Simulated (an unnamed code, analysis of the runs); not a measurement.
# Scatterers in a linear Au chain, part 2 of 2

Which defect blocks the current most, and in which spin?

unnamed code; DFT PBEsol, plane waves, PAW; relaxation of a chain's period (the session's first sound run).

So far, transmission at the energy nearest the Fermi level, one spin: step 5 (the open system, 13 atoms) 0.0110.

## (7) Relaxation of the scattering region, 15 atoms

This step: DFT PBEsol, plane waves, PAW; relaxation of a junction in a chain, ends held (unnamed code).

System of this step: linear Au chain, CC set into the chain. The cell holds 15 atoms: 13 Au and 2 C. Its edges and angles: a = 7.500 Å, b = 7.500 Å, c = 35.653 Å, α = 90.0°, β = 90.0°, γ = 90.0°. Regions: held atoms, 8 atoms (8 Au); free atoms, 7 atoms (5 Au and 2 C). Vacuum lies along a and b. The structure's axis is c.

7 atoms at the defect are free to relax, while 8 stay where the perfect chain has them, so that the ends still repeat as a lead.

File input.yaml:

```yaml
crystal:
  lattice:
    - [7.5, 0.0, 0.0]
    - [0.0, 7.5, 0.0]
    - [0.0, 0.0, 35.6532]
  atoms:
    - { symbol: Au, position: [0.5, 0.5, 0.0] }
    - { symbol: Au, position: [0.5, 0.5, 0.070950153] }
    - { symbol: Au, position: [0.5, 0.5, 0.141900306] }
    - { symbol: Au, position: [0.5, 0.5, 0.212850459] }
    - { symbol: Au, position: [0.5, 0.5, 0.283800613] }
    - { symbol: Au, position: [0.5, 0.5, 0.354750766] }
    - { symbol: Au, position: [0.5, 0.5, 0.425700919] }
    - { symbol: Au, position: [0.5, 0.5, 0.574299081] }
    - { symbol: Au, position: [0.5, 0.5, 0.645249234] }
    - { symbol: Au, position: [0.5, 0.5, 0.716199387] }
    - { symbol: Au, position: [0.5, 0.5, 0.787149541] }
    - { symbol: Au, position: [0.5, 0.5, 0.858099694] }
    - { symbol: Au, position: [0.5, 0.5, 0.929049847] }
    - { symbol: C, position: [0.5, 0.5, 0.482189537] }
    - { symbol: C, position: [0.5, 0.5, 0.517810463] }
kpoints:
  mp_grid: { grid: [1, 1, 2] }
scf:
  occupations: { method: fermi_dirac, width: 0.05 }
hamiltonian:
  xc: pbesol
relax:
  constraints: [{ sites: [0, 1, 2, 3, 9, 10, 11, 12] }]
  f_tol: 0.03
  max_steps: 40
```

Run with:

```
$ dft run input.yaml --threads 4 --pin off --max-ram 8192MiB --backend cpu --events-out ev --progress --plain --runs-dir out
```

Wall time 41 s (4 threads of Arm Neoverse V2, shared host); peak memory 2.8 GiB; 2.6 min of CPU time.

The steps of the relaxation:

```tsv
step	energy less that of the first step (eV)	largest force component (eV/Å)
1	0.0000	1.9620
2	-0.2558	0.5858
3	-0.2678	0.0904
4	-0.2683	0.0294
```

The atoms that moved most (Å):

```tsv
atom	dx	dy	dz	length
Au7	0.000	0.000	0.137	0.137
Au8	0.000	0.000	-0.104	0.104
Au6	0.000	0.000	0.096	0.096
Au9	0.000	0.000	-0.064	0.064
Au5	0.000	0.000	0.032	0.032
C14	0.000	0.000	0.019	0.019
C15	0.000	0.000	0.014	0.014
```

The relaxed structure:

```cif
data_structure
_symmetry_space_group_name_H-M 'P 1'
_symmetry_Int_Tables_number 1
_cell_length_a 7.5000
_cell_length_b 7.5000
_cell_length_c 35.6532
_cell_angle_alpha 90.000
_cell_angle_beta 90.000
_cell_angle_gamma 90.000
_cell_volume 2005.49
loop_
_atom_site_label
_atom_site_type_symbol
_atom_site_fract_x
_atom_site_fract_y
_atom_site_fract_z
_atom_site_occupancy
Au1 Au 0.50000 0.50000 0.00000 1
Au2 Au 0.50000 0.50000 0.07095 1
Au3 Au 0.50000 0.50000 0.14190 1
Au4 Au 0.50000 0.50000 0.21285 1
Au5 Au 0.50000 0.50000 0.28471 1
Au6 Au 0.50000 0.50000 0.35743 1
Au7 Au 0.50000 0.50000 0.42955 1
Au8 Au 0.50000 0.50000 0.57138 1
Au9 Au 0.50000 0.50000 0.64346 1
Au10 Au 0.50000 0.50000 0.71620 1
Au11 Au 0.50000 0.50000 0.78715 1
Au12 Au 0.50000 0.50000 0.85810 1
Au13 Au 0.50000 0.50000 0.92905 1
C14 C 0.50000 0.50000 0.48272 1
C15 C 0.50000 0.50000 0.51820 1
```

Numbers from this step:

* energy at zero smearing: -169556.7108 eV

The largest force component on a free atom ends at 0.029 eV/Å, under the limit of 0.03. The first C ends nearest to C at 1.26 Å and Au at 1.90 Å.

## (8) The open system, 15 atoms

This step: DFT PBEsol, plane waves, PAW; transmission of a junction in a chain (unnamed code).

The transmission is computed for this geometry in the same way.

File input.yaml:

```yaml
crystal:
  lattice:
    - [7.5, 0.0, 0.0]
    - [0.0, 7.5, 0.0]
    - [0.0, 0.0, 35.6532]
  atoms:
    - { symbol: Au, position: [0.5, 0.5, 0.0] }
    - { symbol: Au, position: [0.5, 0.5, 0.070950153] }
    - { symbol: Au, position: [0.5, 0.5, 0.141900306] }
    - { symbol: Au, position: [0.5, 0.5, 0.212850459] }
    - { symbol: Au, position: [0.5, 0.5, 0.2847090655] }
    - { symbol: Au, position: [0.5, 0.5, 0.3574316733] }
    - { symbol: Au, position: [0.5, 0.5, 0.4295476955] }
    - { symbol: Au, position: [0.5, 0.5, 0.5713789701] }
    - { symbol: Au, position: [0.5, 0.5, 0.6434637122] }
    - { symbol: Au, position: [0.5, 0.5, 0.716199387] }
    - { symbol: Au, position: [0.5, 0.5, 0.787149541] }
    - { symbol: Au, position: [0.5, 0.5, 0.858099694] }
    - { symbol: Au, position: [0.5, 0.5, 0.929049847] }
    - { symbol: C, position: [0.5, 0.5, 0.4827237786] }
    - { symbol: C, position: [0.5, 0.5, 0.5181975301] }
kpoints:
  mp_grid: { grid: [1, 1, 4] }
scf:
  occupations: { method: fermi_dirac, width: 0.05 }
hamiltonian:
  xc: pbesol
output:
  transmission:
    e_range: [-2, 2]
    de: 0.035
    kmesh: [1, 1]
    reduced_basis: true
    leads: [[12, 0]]
  dos: { projected: true, e_range: [-4, 3] }
  write_potential: true
  write_density: true
  volumetric_format: npy
```

It took 78 s on 4 threads; peak memory 3.4 GiB; 4.9 min of CPU time.

Numbers from this step:

* energy at zero smearing: -169556.7045 eV
* transmission at the energy nearest the Fermi level, one spin: 0.2587
* channels at the energy nearest the Fermi level, one spin: 1
* step of the lead's Hamiltonian: 12 meV
* conductance of the junction: 0.8484 G₀

Transmission, one spin against energy, zero at the Fermi level:

```tsv
energy (eV)	transmission, one spin
-2.00	0.575
-1.90	0.631
-1.79	0.711
-1.69	0.819
-1.58	0.955
-1.48	1.12
-1.37	1.35
-1.26	1.86
-1.23	1.54
-1.12	1.28
-1.02	1.09
-0.92	0.933
-0.81	0.762
-0.70	0.656
-0.60	0.648
-0.49	0.730
-0.39	0.877
-0.28	1.05
-0.18	1.30
-0.07	1.73
-0.04	1.81
-0.01	0.259
0.07	0.222
0.17	0.178
0.28	0.146
0.38	0.123
0.48	0.107
0.59	0.0949
0.69	0.0862
0.80	0.0797
0.91	0.0747
1.01	0.0709
1.11	0.0679
1.22	0.0655
1.36	0.0631
1.47	0.0616
1.57	0.0603
1.68	0.0592
1.78	0.0582
1.89	0.0573
1.99	0.0564
```

Open channels of the lead, one spin against energy, zero at the Fermi level:

```tsv
energy (eV)	open channels of the lead, one spin
-2.00	3
-1.90	3
-1.79	3
-1.69	3
-1.58	3
-1.48	5
-1.37	5
-1.23	5
-1.12	6
-1.02	6
-0.92	4
-0.81	4
-0.70	4
-0.60	4
-0.49	4
-0.39	4
-0.28	4
-0.18	4
-0.07	3
-0.01	1
0.07	1
0.17	1
0.28	1
0.38	1
0.48	1
0.59	1
0.69	1
0.80	1
0.91	1
1.01	1
1.11	1
1.22	1
1.36	1
1.47	1
1.57	1
1.68	1
1.78	1
1.89	1
1.99	1
```

Projected DOS an atom over height of the atomic layer and energy from the Fermi level. Layers: Au Au Au Au Au Au Au C C Au Au Au Au Au Au (hydrogen named only where alone); broadened by a Gaussian of 0.15 eV, since few k-points sample the long cell.

Ten even steps from '_' (0.0 states/eV) to '@' (9.6 states/eV), each cell a mean:
```
______________________________
______________________________
______________________________
______________________________
______________________________
......____..__....__..____....
::::--::..::..::::..::..::--::
::::::--..::________::..--::::
--::..----::..____..::::--..::
++++++**++--..____..--++**==++
**####**##@@--____--@@##**####
****##++####::____::%%##++##**
--==----==--**____**====----==
..........::%%____%%::........
..__..__......____......__..__
__......::..________..::......
......::::..________..::::..::
..::::::..__..____..__..::::..
::::::..__..--____--......::::
__________..--____--..________
____________::....::__________
______________________________
```
Columns: height of the atomic layer (Å) from 0 to 33.1 (not evenly spaced); rows upwards: energy from the Fermi level (eV) from -3.98 to 1.47.

The conductance is 0.848 G₀, with 1 channel a spin open in the lead; the transmission at the nearest energy alone would give 0.259 G₀, so T(E) varies within the thermal window. The lead's Hamiltonian steps by 12.0 meV, which the program lets pass, though it counts in the error estimate. The largest term of the program's error estimate is 37 %.

## (9) Transmission, 13 atoms

System of this step: linear Au chain, one atom moved sideways, not relaxed. The cell holds 13 atoms: 13 Au. Cell: a = 7.500 Å, b = 7.500 Å, c = 32.885 Å, α = 90.0°, β = 90.0°, γ = 90.0°. Regions: held atoms, 8 atoms (8 Au); free atoms, 5 atoms (5 Au). Vacuum lies along a and b. The structure's axis is c.

input.yaml, the sections that differ from step 8:

```yaml
crystal:
  lattice:
    - [7.5, 0.0, 0.0]
    - [0.0, 7.5, 0.0]
    - [0.0, 0.0, 32.8848]
  atoms:
    - { symbol: Au, position: [0.5, 0.5, 0.0] }
    - { symbol: Au, position: [0.5, 0.5, 0.076923077] }
    - { symbol: Au, position: [0.5, 0.5, 0.153846154] }
    - { symbol: Au, position: [0.5, 0.5, 0.230769231] }
    - { symbol: Au, position: [0.5, 0.5, 0.307692308] }
    - { symbol: Au, position: [0.5, 0.5, 0.384615385] }
    - { symbol: Au, position: [0.606666667, 0.5, 0.461538462] }
    - { symbol: Au, position: [0.5, 0.5, 0.538461538] }
    - { symbol: Au, position: [0.5, 0.5, 0.615384615] }
    - { symbol: Au, position: [0.5, 0.5, 0.692307692] }
    - { symbol: Au, position: [0.5, 0.5, 0.769230769] }
    - { symbol: Au, position: [0.5, 0.5, 0.846153846] }
    - { symbol: Au, position: [0.5, 0.5, 0.923076923] }
# kpoints, scf, hamiltonian, output: as in step 8
```

The job ended after 64 s (4 threads; peak memory 3.1 GiB; 4 min of CPU time).

This step gave:

| Property | Result |
| --- | --- |
| energy at zero smearing | -169067.3249 eV |
| transmission at the energy nearest the Fermi level, one spin | 0.9993 |
| step of the lead's Hamiltonian | 7.4 meV |
| conductance of the junction | 1.228 G₀ |

The transmission, one spin by energy, zero at the Fermi level:

```tsv
energy (eV)	transmission, one spin
-2.00	2.51
-1.90	2.62
-1.79	2.71
-1.69	2.78
-1.58	2.82
-1.48	2.93
-1.37	3.47
-1.26	4.69
-1.23	4.63
-1.12	3.85
-1.02	3.70
-0.92	2.49
-0.81	3.00
-0.78	3.00
-0.70	2.96
-0.60	2.83
-0.49	2.66
-0.39	2.49
-0.28	2.36
-0.18	2.57
-0.07	1.71
-0.01	0.999
0.07	0.996
0.17	0.989
0.28	0.983
0.38	0.978
0.48	0.972
0.59	0.966
0.69	0.961
0.80	0.956
0.91	0.951
1.01	0.946
1.11	0.941
1.22	0.936
1.36	0.930
1.47	0.926
1.57	0.921
1.68	0.917
1.78	0.912
1.89	0.908
1.99	0.904
```

Open channels of the lead, one spin against energy, zero at the Fermi level:

```tsv
energy (eV)	open channels of the lead, one spin
-2.00	3
-1.90	3
-1.79	3
-1.69	3
-1.58	3
-1.48	5
-1.37	5
-1.23	6
-1.12	6
-1.02	6
-0.92	4
-0.81	4
-0.70	4
-0.60	4
-0.49	4
-0.39	4
-0.28	4
-0.18	4
-0.07	3
-0.01	1
0.07	1
0.17	1
0.28	1
0.38	1
0.48	1
0.59	1
0.69	1
0.80	1
0.91	1
1.01	1
1.11	1
1.22	1
1.36	1
1.47	1
1.57	1
1.68	1
1.78	1
1.89	1
1.99	1
```

Projected DOS an atom over height of the atomic layer and energy from the Fermi level. Layers: Au Au Au Au Au Au Au Au Au Au Au Au Au (hydrogen named only where alone); broadened by a Gaussian of 0.15 eV, since few k-points sample the long cell.

Values in states/eV, 22 rows by 13 columns, each cell a mean:
```
0.10 0.22 0.17 0.07 0.17 0.21 0.14 0.21 0.17 0.07 0.17 0.22 0.10
0.15 0.11 0.15 0.16 0.10 0.15 0.21 0.15 0.10 0.16 0.15 0.11 0.15
0.25 0.10 0.24 0.25 0.13 0.22 0.30 0.22 0.13 0.25 0.24 0.10 0.25
0.26 0.13 0.29 0.23 0.16 0.27 0.23 0.27 0.16 0.23 0.29 0.13 0.26
0.28 0.31 0.26 0.33 0.29 0.25 0.31 0.25 0.29 0.33 0.26 0.31 0.28
1.05 1.14 1.06 1.19 1.11 0.79 0.65 0.79 1.11 1.19 1.06 1.14 1.05
2.40 2.58 2.69 2.93 3.14 2.33 1.59 2.33 3.14 2.93 2.69 2.58 2.40
2.72 2.38 2.26 2.36 3.16 3.11 2.49 3.11 3.16 2.36 2.26 2.38 2.72
2.37 2.70 2.52 2.11 2.79 3.74 3.70 3.74 2.79 2.11 2.52 2.70 2.37
4.80 5.10 5.24 4.96 6.06 6.42 5.41 6.42 6.06 4.96 5.24 5.10 4.80
7.22 6.95 7.32 7.09 6.85 7.50 7.61 7.50 6.85 7.09 7.32 6.95 7.22
6.38 6.36 6.24 6.64 5.84 5.40 6.59 5.40 5.84 6.64 6.24 6.36 6.38
4.17 4.07 3.88 4.10 2.76 2.38 3.22 2.38 2.76 4.10 3.88 4.07 4.17
1.51 1.50 1.39 1.44 1.14 1.44 2.50 1.44 1.14 1.44 1.39 1.50 1.51
1.16 1.13 1.15 1.22 0.99 1.65 2.27 1.65 0.99 1.22 1.15 1.13 1.16
1.29 1.19 1.51 1.00 1.39 1.93 2.01 1.93 1.39 1.00 1.51 1.19 1.29
1.43 1.68 1.33 1.36 2.14 1.87 1.49 1.87 2.14 1.36 1.33 1.68 1.43
2.14 2.00 2.08 2.73 2.40 1.46 0.97 1.46 2.40 2.73 2.08 2.00 2.14
2.10 2.17 2.07 1.99 1.24 0.79 0.77 0.79 1.24 1.99 2.07 2.17 2.10
0.66 0.67 0.51 0.52 0.32 0.44 0.69 0.44 0.32 0.52 0.51 0.67 0.66
0.32 0.12 0.37 0.24 0.17 0.49 0.57 0.49 0.17 0.24 0.37 0.12 0.32
0.38 0.07 0.46 0.28 0.14 0.60 0.73 0.60 0.14 0.28 0.46 0.07 0.38
```
Columns: height of the atomic layer (Å) from 1.3e-9 to 30.4; rows upwards: energy from the Fermi level (eV) from -3.98 to 1.47.

The conductance is 1.23 G₀, with 1 channel a spin open in the lead; the transmission at the nearest energy alone would give 0.999 G₀, so T(E) varies within the thermal window. The lead's Hamiltonian steps by 7.4 meV, which the program lets pass, though it counts in the error estimate. The largest term of the program's error estimate is 14 %.

## (10) Conductance and thermopower from T(E)

This step: Landauer integrals over the computed T(E), interpolated linearly between its energies (analysis of the runs above).

Numbers from this step:

* conductance at 300 K, interpolated from T(E): 1.219 G₀
* thermopower at 300 K: 31.12 μV/K
* Lorenz number over L0: 1.075

T(E) held rigid; rough near sharp steps of T(E). The conductance at 300 K by shift of the leads' level:

shift of the leads' level (eV), conductance at 300 K (G₀) and a bar from the least value:
```
    -1.65       2.79 ################
    -1.55       2.85 #################
    -1.40       3.32 #####################
    -1.30       4.32 ##############################
    -1.20       4.37 ##############################
    -1.10       3.80 #########################
    -0.95       3.29 #####################
    -0.85       2.93 #################
    -0.75       2.98 ##################
    -0.65       2.89 #################
    -0.50       2.67 ###############
    -0.40       2.51 ##############
    -0.30       2.39 #############
    -0.15       1.98 #########
    -0.05       1.54 #####
     0.05       1.04 #
     0.15       0.99 #
     0.30       0.98 #
     0.40       0.98 #
     0.50       0.97 
     0.65       0.96 
     0.75       0.96 
     0.85       0.95 
     0.95       0.95 
     1.10       0.94 
     1.20       0.94 
     1.30       0.93 
     1.40       0.93 
     1.55       0.92 
     1.65       0.92
```

T(E) held rigid; rough near sharp steps of T(E). Table of thermopower at 300 K by shift of the leads' level:

```tsv
shift of the leads' level (eV)	thermopower at 300 K (μV/K)
-1.65	-1.35
-1.55	-2.57
-1.40	-17.0
-1.30	-11.8
-1.20	7.44
-1.10	7.56
-0.95	16.3
-0.85	-1.21
-0.75	0.799
-0.65	3.06
-0.50	4.37
-0.40	4.27
-0.30	2.65
-0.15	22.6
-0.05	24.6
0.05	14.0
0.15	1.09
0.30	0.413
0.40	0.404
0.50	0.397
0.65	0.386
0.75	0.378
0.85	0.371
0.95	0.364
1.10	0.355
1.20	0.349
1.30	0.345
1.40	0.341
1.55	0.337
1.65	0.335
```

The two levels move by half the bias each and T(E) is held rigid. The current from the zero-bias T(E) by bias:

```tsv
bias (V)	current from the zero-bias T(E) (μA)
0.000	0
0.100	9.65
0.200	19.9
0.300	30.9
0.400	43.1
0.500	56.0
0.600	69.0
0.700	82.1
0.800	95.5
0.900	109
1.000	123
1.100	137
1.200	152
1.300	167
1.400	182
1.500	197
1.600	212
1.700	227
1.800	242
1.900	258
2.000	275
```

The thermopower is 31.1 μV/K. The Lorenz ratio is 1.07, where the Wiedemann-Franz law gives 1. Moving the level by up to 0.1 eV either way gives 3.7 to 31 μV/K.

## (11) Results

* conductance of the perfect wire: 1.85 G₀
* conductance, two Au replaced by Na, 2 periods apart: 0.0110 G₀
* thermopower, two Au replaced by Na, 2 periods apart: 9.17 μV/K
* conductance, CC set into the chain: 0.848 G₀
* conductance, one atom moved sideways, not relaxed: 1.23 G₀
* thermopower, one atom moved sideways, not relaxed: 31.1 μV/K

**Reading.** The lowest conductance comes with two Au replaced by Na, 2 periods apart (0.0110 G₀) and the highest with one atom moved sideways, not relaxed (1.23 G₀). With two Au replaced by Na, 2 periods apart, 1 % of the conductance of that run's own lead (1.93 G₀) is left, so it blocks most of the current. With CC set into the chain, 45 % of the conductance of that run's own lead (1.89 G₀) is left. A plain interpolation of the computed T(E) gives 0.701 G₀ for that run; the program's 0.848 G₀ comes from its own average, which also places band edges between the computed energies. With one atom moved sideways, not relaxed, 73 % of the conductance of that run's own lead (1.69 G₀) is left, but 66 % of the perfect wire's own run (1.85 G₀): the two leads differ, so the share is not well defined. Transport is coherent and elastic here: the atoms are frozen, so scattering by vibrations plays no part. Spin-orbit coupling is left out, which matters for the bands of heavy atoms. In 1 run the program finds the step of the lead's Hamiltonian too large, so longer leads may change the transmission. One term of the program's error estimate for a conductance, of a junction or of the perfect wire, reaches 37 % in this session. A cell with an odd number of electrons ran without spin; a level of the scatterer near the Fermi level could split if spin were allowed. Conductances of a perfect chain off the multiples of half a G0 come from band edges within the thermal window; the square box also splits pairs of bands that an isolated chain keeps degenerate, which moves such edges. The lead's cell of one atom keeps the chain straight and evenly spaced; a zigzag or dimerised form may lie lower.

[Logs are printed without paths, hosts, clocks, repeated set-up lines and the standing remarks that a program may print on its own settings, such as how far it seeks lower states.]

[Hosts, paths, dates, database ids (printed as entryN), source tags and the programs' standing remarks are cut or masked in the printed files.]
